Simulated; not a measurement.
## What other settings do to the phonons of GeCl2 (built on the sites of a database entry of GeI2)

Aim: a phonon run on GeCl2 (built on the sites of a database entry of GeI2) at the usual settings, then tests of other inputs against it.

Main program and level: unnamed code; DFT PBEsol, scalar-relativistic, plane waves, PAW.

Report form: the programs' logs are mostly left out.

The structure was built from a prototype and need not be the compound's stable phase.

## 1. Starting point

It takes space group P-6m2 (No. 187, hexagonal). The conventional cell has a = 3.702 Å, b = 3.702 Å, c = 7.364 Å, α = 90.00°, β = 90.00°, γ = 120.00°. Nearest to Ge lie 6 Cl at 2.69 Å. Nearest to Cl lie 3 Ge at 2.69 Å. Farther neighbours and most contacts between anions are not listed.

## 2. Modes at Γ

The cell comes from relaxations at this level that are not shown. The zone centre comes first: it holds the modes that light can see, as far as symmetry allows. The response to a homogeneous field gives the Born charges and the dielectric tensor, and its change with displacement the Raman tensors.

Contents of input.yaml:

```yaml
crystal:
  lattice:
    - [3.7024191924, 3.0466e-06, 0.0]
    - [-1.8512122346, 3.2063875528, 0.0]
    - [0.0, 0.0, 7.3641441205]
  atoms:
    - { symbol: Ge, position: [0.0, 0.0, 0.0] }
    - { symbol: Cl, position: [0.3333333333, 0.6666666667, 0.2215511857] }
    - { symbol: Cl, position: [0.3333333333, 0.6666666667, 0.7784488143] }
kpoints:
  mp_grid: { grid: [6, 6, 4] }
hamiltonian:
  xc: pbesol
scf:
  occupations: { method: fixed }
output:
  eigenvalues: true
phonons:
  method: dfpt
  dielectric: true
  rigid_motions: translations
  raman: true
```

Started as:

```bash
$ dft run input.yaml --threads 4 --pin off --max-ram 7168MiB --backend cpu --events-out ev --progress --plain --runs-dir out
```

The job ended after 4.3 min (4 threads of Arm Neoverse V1, shared host; peak memory 1.6 GiB; 17 min of CPU time).

Numbers from this step:

```yaml
gap_on_the_k_mesh: 2.638 eV
volume_per_atom: 29.14 Å³
sum_rule_residual_before_enforcement: 2.78e-4 eV/Å²
miss_of_the_charge_sum_rule: 0.001160 e
estimated_error_of_the_dielectric_tensor: 0.01211
estimated_error_of_the_born_charges: 0.01500 e
point_group: -6m2
highest_optical_mode_at_the_zone_centre_no_lo_to_term: 266.1 cm⁻¹
lowest_optical_zone_centre_mode: 82.33 cm⁻¹
mean_high_frequency_dielectric_constant: 3.988
largest_born_charge_third_of_the_trace: 2.811 e
mean_static_dielectric_constant: 23.57
top_of_the_zone_centre_spectrum_with_the_field: 284.6 cm⁻¹
```

Without the LO-TO term. Patterns of degenerate modes are one choice out of their space. Modes at Γ, with each element's share of the kinetic energy:

```csv
mode,frequency (cm⁻¹),symmetry,Ge %,Cl %
1,0.0,acoustic,51,49
2,0.0,acoustic,51,49
3,0.0,acoustic,51,49
4,82.3,E',49,51
5,82.3,E',49,51
6,103.3,E'',0,100
7,103.3,E'',0,100
8,231.7,A1',0,100
9,266.1,A2'',49,51
```

Displacements in mode 4 (82.3 cm⁻¹), the largest set to 1:
```
Ge1  0.00  0.98  0.00
Cl2  0.00 -1.00  0.00
Cl3  0.00 -1.00  0.00
```

Displacements in mode 9 (266.1 cm⁻¹), the largest set to 1:
```
Ge1  0.00  0.00  0.98
Cl2  0.00  0.00 -1.00
Cl3  0.00  0.00 -1.00
```

Before it was imposed, the acoustic sum rule was missed by 2.8e-4 eV/Å² and the charge sum rule by 0.0012 e. Small misses are needed for a sound result but don't prove that mesh and cutoff are converged. The lowest optical mode is real, 82.3 cm⁻¹.

## 3. Phonons on a q mesh

The mesh has a single point along some directions, so zone-edge points there are not solved. Linear response on a 3×3×1 q mesh gives force constants as far as a supercell of that size would, and the tensors from the zone-centre run are typed in so that the long-range dipole term is interpolated apart.

input.yaml, the sections that differ from step 2:

```yaml
phonons:
  method: dfpt
  qmesh: [3, 3, 1]
  temperatures: { t_max: 1000, t_step: 50 }
  qpath:
    path:
      - [[0.0, 0.0, 0.0], [0.5, 0.0, 0.0], [0.33333333, 0.33333333, 0.0], [0.0, 0.0, 0.0], [0.0, 0.0, 0.5], [0.5, 0.0, 0.5], [0.33333333, 0.33333333, 0.5], [0.0, 0.0, 0.5]]
      - [[0.5, 0.0, 0.5], [0.5, 0.0, 0.0]]
      - [[0.33333333, 0.33333333, 0.5], [0.33333333, 0.33333333, 0.0]]
    npoints: 10
  non_analytic_term:
    high_frequency_dielectric_tensor: [[4.6112, 0.0, 0.0], [0.0, 4.6112, 0.0], [0.0, 0.0, 2.7411]]
    born_effective_charges:
      - { species: Ge, tensor: [[3.5502, 0.0, 0.0], [0.0, 3.5502, 0.0], [0.0, 0.0, 1.334]] }
      - { species: Cl, tensor: [[-1.7751, 0.0, 0.0], [0.0, -1.7751, 0.0], [0.0, 0.0, -0.667]] }
      - { species: Cl, tensor: [[-1.7751, 0.0, 0.0], [0.0, -1.7751, 0.0], [0.0, 0.0, -0.667]] }
    source: "zone-centre run at this cell"
# crystal, kpoints, hamiltonian, scf, output: as in step 2
```

Elapsed: 53 s, on 4 threads; peak memory 0.82 GiB.

This step gave:

```yaml
sum_rule_residual_before_enforcement: 2.06e-4 eV/Å²
lowest_optical_zone_centre_mode: 82.32 cm⁻¹
lowest_mode_on_the_q_mesh_acoustic_modes_at_gamma_apart: -116.6 cm⁻¹
highest_frequency_at_a_solved_wavevector_no_lo_to_term_at_gamma: 266.1 cm⁻¹
```

Frequencies (cm⁻¹) solved at each irreducible wavevector; negative means imaginary. Frequencies by wavevector, by row:

```csv
q in reciprocal lattice units,star,mode 1,mode 2,mode 3,mode 4,mode 5,mode 6,mode 7,mode 8,mode 9
0 0 0,1,0,0,0,82.3,82.3,103.3,103.3,231.7,266.1
0 0.3333 0,6,-43.6,12.6,65.7,77.1,109.6,119.3,196.9,198.5,230.8
0.3333 0.3333 0,2,-116.6,-40.4,58.6,114.8,127.3,150.7,172.7,179.6,220.9
```

Symmetry leaves 3 wavevectors to solve. The lowest mode among them, the acoustic zeros apart, lies at q = (0.333, 0.333, 0) and is imaginary, 116.6i cm⁻¹, so the energy falls along it.

## 4. Test: the unrelaxed cell

The change under test: the unrelaxed cell. Away from rest the second derivatives are not those of a minimum. Against the base run the input also has a 2×2×1 q mesh, its own field response in place of the typed tensors and a cap on SCF iterations.

Contents of input.yaml:

```yaml
crystal:
  lattice:
    - [3.50829, 0.0, 0.0]
    - [-1.75415, 3.03827, 0.0]
    - [0.0, 0.0, 5.68292]
  atoms:
    - { symbol: Ge, position: [0.0, 0.0, 0.0] }
    - { symbol: Cl, position: [0.3333333333, 0.6666666667, 0.25] }
    - { symbol: Cl, position: [0.3333333333, 0.6666666667, 0.75] }
kpoints:
  mp_grid: { grid: [6, 6, 4] }
hamiltonian:
  xc: pbesol
scf:
  occupations: { method: fixed }
  max_iter: 80
output:
  eigenvalues: true
phonons:
  method: dfpt
  dielectric: true
  rigid_motions: translations
  qmesh: [2, 2, 1]
  temperatures: { t_max: 1000, t_step: 50 }
  qpath:
    path:
      - [[0.0, 0.0, 0.0], [0.5, 0.0, 0.0], [0.33333333, 0.33333333, 0.0], [0.0, 0.0, 0.0], [0.0, 0.0, 0.5], [0.5, 0.0, 0.5], [0.33333333, 0.33333333, 0.5], [0.0, 0.0, 0.5]]
      - [[0.5, 0.0, 0.5], [0.5, 0.0, 0.0]]
      - [[0.33333333, 0.33333333, 0.5], [0.33333333, 0.33333333, 0.0]]
    npoints: 10
```

The job ended after 36 s (4 threads; peak memory 0.68 GiB; 2.3 min of CPU time).

The run finished. A setting was moved off its sound value on purpose, so it serves as a test and not as the result.

The fault put into the input: phonons at the unrelaxed input cell.

## 5. Test: Fermi-Dirac smearing 0.025 eV

The change under test: Fermi-Dirac smearing 0.025 eV. Smearing changes how the states near the Fermi level or the gap screen a displacement. Against the base run the input also has a 2×2×1 q mesh and no typed dielectric and Born tensors.

Contents of input.yaml:

```yaml
crystal:
  lattice:
    - [3.7024191924, 3.0466e-06, 0.0]
    - [-1.8512122346, 3.2063875528, 0.0]
    - [0.0, 0.0, 7.3641441205]
  atoms:
    - { symbol: Ge, position: [0.0, 0.0, 0.0] }
    - { symbol: Cl, position: [0.3333333333, 0.6666666667, 0.2215511857] }
    - { symbol: Cl, position: [0.3333333333, 0.6666666667, 0.7784488143] }
kpoints:
  mp_grid: { grid: [6, 6, 4] }
hamiltonian:
  xc: pbesol
scf:
  occupations: { method: fermi_dirac, width: 0.025 }
output:
  eigenvalues: true
phonons:
  method: dfpt
  qmesh: [2, 2, 1]
  temperatures: { t_max: 1000, t_step: 50 }
  qpath:
    path:
      - [[0.0, 0.0, 0.0], [0.5, 0.0, 0.0], [0.33333333, 0.33333333, 0.0], [0.0, 0.0, 0.0], [0.0, 0.0, 0.5], [0.5, 0.0, 0.5], [0.33333333, 0.33333333, 0.5], [0.0, 0.0, 0.5]]
      - [[0.5, 0.0, 0.5], [0.5, 0.0, 0.0]]
      - [[0.33333333, 0.33333333, 0.5], [0.33333333, 0.33333333, 0.0]]
    npoints: 10
```

It took 29 s on 4 threads; peak memory 0.64 GiB.

Numbers from this step:

* sum-rule residual before enforcement: 2.46e-4 eV/Å²
* lowest mode on the q mesh (acoustic modes at Γ apart): -63.86 cm⁻¹

Frequencies (cm⁻¹) solved at each irreducible wavevector; negative means imaginary. Frequencies by wavevector, by row:

```csv
q in reciprocal lattice units,star,mode 1,mode 2,mode 3,mode 4,mode 5,mode 6,mode 7,mode 8,mode 9
0 0 0,1,0,0,0,82.3,82.3,103.3,103.3,231.7,266.1
0 -0.5 0,3,-63.9,-50.7,77.7,78.9,123.5,132.6,179.7,185.4,229.8
```

Without the LO-TO term. Patterns of degenerate modes are one choice out of their space. Modes at Γ, with each element's share of the kinetic energy:

```csv
mode,frequency (cm⁻¹),symmetry,Ge %,Cl %
1,0.0,acoustic,51,49
2,0.0,acoustic,51,49
3,0.0,acoustic,51,49
4,82.3,E',49,51
5,82.3,E',49,51
6,103.3,E'',0,100
7,103.3,E'',0,100
8,231.7,A1',0,100
9,266.1,A2'',49,51
```

With Fermi-Dirac smearing 0.025 eV the modes at Γ move by less than 0.1 cm⁻¹. The gap is many times the width, so the smearing changes the occupations by next to nothing.

## 6. Test: spin polarisation on

The change under test: spin polarisation on. A non-magnetic cell should fall back to the same result. Against the base run the input also has no typed dielectric and Born tensors, no q mesh and Gaussian smearing of 0.05 eV.

Contents of input.yaml:

```yaml
crystal:
  lattice:
    - [3.7024191924, 3.0466e-06, 0.0]
    - [-1.8512122346, 3.2063875528, 0.0]
    - [0.0, 0.0, 7.3641441205]
  atoms:
    - { symbol: Ge, position: [0.0, 0.0, 0.0], spin: 1.0 }
    - { symbol: Cl, position: [0.3333333333, 0.6666666667, 0.2215511857] }
    - { symbol: Cl, position: [0.3333333333, 0.6666666667, 0.7784488143] }
kpoints:
  mp_grid: { grid: [6, 6, 4] }
hamiltonian:
  xc: pbesol
scf:
  occupations: { method: gaussian, width: 0.05 }
output:
  eigenvalues: true
  populations: true
magnetization:
  spin_polarized: true
phonons:
  method: dfpt
```

Wall time 25 s (4 threads); peak memory 0.71 GiB; 91 s of CPU time.

Numbers from this step:

* gap by spin: 2.638, 2.638 eV
* sum-rule residual before enforcement: 2.95e-4 eV/Å²
* lowest optical zone-centre mode: 82.33 cm⁻¹

Without the LO-TO term. Patterns of degenerate modes are one choice out of their space. The modes at Γ (shares of kinetic energy by element, %):

```csv
mode,frequency (cm⁻¹),symmetry,Ge %,Cl %
1,0.0,acoustic,51,49
2,0.0,acoustic,51,49
3,0.0,acoustic,51,49
4,82.3,E',49,51
5,82.3,E',49,51
6,103.3,E'',0,100
7,103.3,E'',0,100
8,231.7,A1',0,100
9,266.1,A2'',49,51
```

With spin polarisation on the modes at Γ move by less than 0.1 cm⁻¹.

## 7. Summary of results

```json
{
 "highest optical mode at the zone centre (no LO-TO term), base": "266 cm⁻¹",
 "lowest optical zone-centre mode, base": "82.3 cm⁻¹",
 "highest optical mode at the zone centre (no LO-TO term), Fermi-Dirac smearing 0.025 eV": "266 cm⁻¹",
 "lowest optical zone-centre mode, Fermi-Dirac smearing 0.025 eV": "82.3 cm⁻¹",
 "highest optical mode at the zone centre (no LO-TO term), spin polarisation on": "266 cm⁻¹",
 "lowest optical zone-centre mode, spin polarisation on": "82.3 cm⁻¹"
}
```

**Reading.** Of the tests that ran, the largest move (141.6 cm⁻¹) comes with the unrelaxed cell. With the unrelaxed cell the modes at Γ move by up to 141.6 cm⁻¹, and the result is not to be trusted. With Fermi-Dirac smearing 0.025 eV the modes at Γ move by less than 0.1 cm⁻¹. The gap is many times the width, so the smearing changes the occupations by next to nothing. With spin polarisation on the modes at Γ move by less than 0.1 cm⁻¹. The base run itself has imaginary modes: it ran to its end, but the structure is not a minimum. The q mesh is too sparse to interpolate, so only the solved wavevectors are given. The program warns that the interpolation holds no quadrupole term, so branches close to Γ can be off in this crystal. The starting cell was built on a prototype and not taken from a measurement, so the phase need not exist. These are harmonic frequencies at zero temperature: anharmonic shifts, linewidths and thermal expansion are left out.

[Logs are printed without paths, hosts, clocks, repeated set-up lines and the standing remarks that a program may print on its own settings, such as how far it seeks lower states.]

[Hosts, paths, dates, database ids (printed as entryN), source tags and the programs' standing remarks are cut or masked in the printed files.]
